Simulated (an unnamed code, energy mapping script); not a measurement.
# From total energies to J, by hand: EuSe in the rock-salt structure

Given the energies of a few magnetic orders of EuSe in the rock-salt structure, solve for the couplings by hand and predict the energy of an order left out.

Program: the unnamed code. Level of theory: PBE with U = 6 eV on Eu f, ortho-atomic projectors; plane waves, U on orthogonalised atomic orbitals unless named otherwise, collinear spin, no spin–orbit coupling. Results are calculated unless marked as measured.

### Step 1. The starting structure

Symmetry: Fm-3m, No. 225, cubic system. The conventional cell has a = 6.235 Å, b = 6.235 Å, c = 6.235 Å, α = 90.00°, β = 90.00°, γ = 90.00°. Nearest to Eu lie 6 Se at 3.12 Å. Nearest to Se lie 6 Eu at 3.12 Å. rocksalt prototype, lattice guessed from radii. Farther neighbours and most contacts between anions are not listed.

This cell was built for the study (rocksalt prototype, lattice guessed from radii), not taken from an experiment; the compound need not form in this structure.

The cell was relaxed beforehand in the unnamed code under PBE with U = 6 eV on Eu f, ortho-atomic projectors, from parallel moments.

### Step 2. Two of the runs

The parallel order and one order with opposed moments, in one cell and on one mesh:

input.yaml

```yaml
crystal:
  lattice:
    - [0.0, -3.117378743, -3.117378743]
    - [-3.117378743, 0.0, -3.117378743]
    - [3.117378743, 3.117378743, -6.234757486]
  atoms:
    - { symbol: Eu, position: [0.5, 0.5, 0.5], spin: 7.0 }
    - { symbol: Eu, position: [0.0, 0.0, 0.0], spin: 7.0 }
    - { symbol: Se, position: [0.75, 0.75, 0.75] }
    - { symbol: Se, position: [0.25, 0.25, 0.25] }
magnetization:
  spin_polarized: true
kpoints:
  mp_grid: { grid: [7, 7, 7] }
hamiltonian:
  xc: pbe
  hubbard:
    sites:
      - { species: Eu, l: f, u_eff: 6.0 }
      - { site: 0, l: f, u_eff: 6.0, starting_ns: [{ spin: up, occupation_matrix: eu1_major }, { spin: down, occupation_matrix: eu1_minor }] }
      - { site: 1, l: f, u_eff: 6.0, starting_ns: [{ spin: up, occupation_matrix: eu1_major }, { spin: down, occupation_matrix: eu1_minor }] }
    projectors: ortho-atomic
    occupation_matrices:
      eu1_major:
        matrix:
          - [0.994, 0.0, 0.0, 0.0, 0.0, 0.0, 0.0]
          - [0.0, 0.995, 0.0, 0.0, 0.0, 0.001, 0.0]
          - [0.0, 0.0, 0.995, 0.0, 0.0, 0.0, -0.001]
          - [0.0, 0.0, 0.0, 0.996, 0.0, 0.0, 0.0]
          - [0.0, 0.0, 0.0, 0.0, 0.996, 0.0, 0.0]
          - [0.0, 0.001, 0.0, 0.0, 0.0, 0.995, 0.0]
          - [0.0, 0.0, -0.001, 0.0, 0.0, 0.0, 0.995]
      eu1_minor:
        matrix:
          - [0.002, 0.0, 0.0, 0.0, 0.0, 0.0, 0.0]
          - [0.0, 0.001, 0.0, 0.0, 0.0, -0.001, 0.0]
          - [0.0, 0.0, 0.001, 0.0, 0.0, 0.0, 0.001]
          - [0.0, 0.0, 0.0, 0.001, 0.0, 0.0, 0.0]
          - [0.0, 0.0, 0.0, 0.0, 0.001, 0.0, 0.0]
          - [0.0, -0.001, 0.0, 0.0, 0.0, 0.002, 0.0]
          - [0.0, 0.0, 0.001, 0.0, 0.0, 0.0, 0.002]
scf:
  occupations: { method: fermi_dirac, width: 0.05 }
output:
  eigenvalues: true
  write_density: true
  write_potential: true
  elf: true
  volumetric_format: npy
```

Started as:

```bash
> dft run input.yaml --threads 4 --pin off --max-ram 8192MiB --backend cpu --events-out ev --progress --plain --runs-dir out
```

Numbers of over 12 decimals in the logs are rounded to 6 here.

Output:

```text
[...]
k-point 0 ↑: bands = [... 29 lower, 7.8423, 7.9215, 7.9215, 7.9460, 7.9485, 7.9486, 7.9486, 7.9529, ... 11 higher]
  k-point 1 ↑: bands = [... 29 lower, 7.8484, 7.9427, 7.9427, 7.9458, 7.9458, 7.9488, 7.9526, 7.9529, ... 11 higher]
  k-point 2 ↑: bands = [... 29 lower, 7.8631, 7.9267, 7.9268, 7.9493, 7.9520, 7.9831, 8.0272, 8.0272, ... 11 higher]
  k-point 99 ↓: bands = [... 29 lower, 13.9777, 14.2791, 14.5652, 15.1506, 15.5217, 15.6246, 15.7386, 16.2175, ... 11 higher]
Occupation matrices written to <dir>
[key lines of the parts left out:]
SCF converged after 13 iterations
Magnetization: 14.0000 μB (40.0000 up, 26.0000 down)
Free energy (F): -28478.780543 eV
Fermi energy:    9.456756 eV
```

Wall time 92 s (4 threads of Arm Neoverse N1, shared host); peak memory 1.2 GiB.

Edit input.yaml of step 2 so:

```diff
@@ -7,3 +7,3 @@
     - { symbol: Eu, position: [0.5, 0.5, 0.5], spin: 7.0 }
-    - { symbol: Eu, position: [0.0, 0.0, 0.0], spin: 7.0 }
+    - { symbol: Eu, position: [0.0, 0.0, 0.0], spin: -7.0 }
     - { symbol: Se, position: [0.75, 0.75, 0.75] }
@@ -20,3 +20,3 @@
       - { site: 0, l: f, u_eff: 6.0, starting_ns: [{ spin: up, occupation_matrix: eu1_major }, { spin: down, occupation_matrix: eu1_minor }] }
-      - { site: 1, l: f, u_eff: 6.0, starting_ns: [{ spin: up, occupation_matrix: eu1_major }, { spin: down, occupation_matrix: eu1_minor }] }
+      - { site: 1, l: f, u_eff: 6.0, starting_ns: [{ spin: up, occupation_matrix: eu1_minor }, { spin: down, occupation_matrix: eu1_major }] }
     projectors: ortho-atomic
```

Output:

```text
[...]
Crystal: 4 atoms, lattice volume = 121.179 Å³
Basis set: ecut = 420 eV, 2413 PW (Γ)
Bands: 48, of which v1, the nominal top of the filled ones, is band 33 counted from 1 (32 counted from 0)
Symmetry: 4 space group operations
k-points: 100 of 343
[...]
Starting moments: Σ|m| = 14 μB on 2 of 4 sites
[...]
k-point 1 ↑: bands = [... 29 lower, 7.9640, 8.5392, 8.6508, 8.6508, 11.3223, 11.8956, 11.9225, 11.9225, ... 11 higher]
  k-point 2 ↑: bands = [... 29 lower, 7.9640, 8.2836, 8.4852, 8.4852, 11.6309, 12.1276, 12.1276, 12.2241, ... 11 higher]
  k-point 99 ↓: bands = [... 29 lower, 7.9354, 7.9377, 8.0281, 8.0983, 11.5860, 12.3862, 13.3585, 13.5978, ... 11 higher]
Occupation matrices written to <dir>
[key lines of the parts left out:]
SCF converged after 12 iterations
Magnetization: 0.0000 μB (33.0000 up, 33.0000 down)
Free energy (F): -28478.779351 eV
Fermi energy:    9.424194 eV
```

Elapsed: 41 s, on 4 threads; peak memory 1.1 GiB; 2.2 min of CPU time.

At zero occupation width the energies are -28478.78054 and -28478.77935 eV for 2 Eu atoms, so ΔE = 1000 × (-28478.77935 − (-28478.78054)) / 2 = 0.60 meV a magnetic atom.

### Step 3. The orders used, and who is opposed

Each order is measured in this way from the parallel run of its own cell. n counts, for a mean magnetic atom, the neighbours of each shell whose moment is opposed.

| order | ΔE (meV) | n at 4.41 Å (of 12) | n at 6.24 Å (of 6) |
| --- | --- | --- | --- |
| compensated +− in cell A | 0.60 | 6 | 6 |
| compensated +− in cell B | 3.96 | 8 | 0 |
| uncompensated ++− in cell C | ? | 6.67 | 2.67 |

Wanted: the couplings, and ΔE of the order “uncompensated ++− in cell C”.

### Step 4. The equations

With E = −Σ J e·e over ordered pairs of unit vectors, an atom's energy is −Σ J (z − 2n), since each opposed neighbour turns +1 into −1. Against the parallel order, ΔE = 2 Σ n J:

- 12 J₁ + 12 J₂ = 0.60
- 16 J₁ = 3.96

Cramer's rule: the determinant of the left side is D = -192; with the column of each J replaced by the energies it is D₁ = -47.52 and D₂ = 37.92. So J₁ = 0.247 meV and J₂ = -0.198 meV.

### Step 5. The order left out

ΔE = 13.34 × (0.247) + 5.34 × (-0.198) = 2.25 meV.

### Step 6. Mean-field temperature

In the lowest order (parallel) a spin feels the field h = 2 J₀ m with J₀ = Σ J (z − 2n) = (0.247) × (12) + (-0.198) × (6) = 1.785 meV. For classical unit spins m ≈ h/3k_BT near the transition, so k_BT = 2 J₀/3 and T = 2 × 1.785 / (3 × 0.08617) = 13.8 K.

### Step 7. Summary of results

| Item | Value |
| --- | --- |
| J₁, Eu–Eu at 4.41 Å | 0.247 meV |
| J₂, Eu–Eu at 6.24 Å | -0.198 meV |
| ΔE predicted for the withheld order | 2.25 meV |
| ΔE of the withheld run | 2.28 meV |
| mean-field temperature by hand | 13.8 K |

**Reading.** The hand solution predicts 2.25 meV and the withheld run gave 2.28 meV, a miss of 0.03 meV on a scale of 3.96 meV, so these shells carry the energies well. A least-squares fit to all 4 orders gives 0.248 and -0.199 meV. The least-squares couplings give 13.8 K in mean field and 7.5 K by Monte Carlo, which keeps the fluctuations. This set was picked because its moments stay put and its equations are well conditioned; many sets are less well behaved. Shells left out of the hand model add to these values wherever the orders used reverse them, so each J is partly a sum. A fit with one more shell, at 7.64 Å, gives 0.25, -0.20 and -0.0029 meV and 13.8 K in mean field. The cell was built from a prototype and relaxed; a distortion that needs a larger cell, or another structure that the compound may prefer, is not captured.

[Logs and program files are shortened in this print: banners, set-up blocks, solver, clock and traceback lines can be left out without a mark of their own.]

[Logs are printed without paths, hosts, clocks, repeated set-up lines and the standing remarks that a program may print on its own settings, such as how far it seeks lower states.]

[Hosts, paths, dates, database ids (printed as entryN), source tags and the programs' standing remarks are cut or masked in the printed files.]

[Where a cell is said to come from a database of computed structures, the database is the Materials Project.]
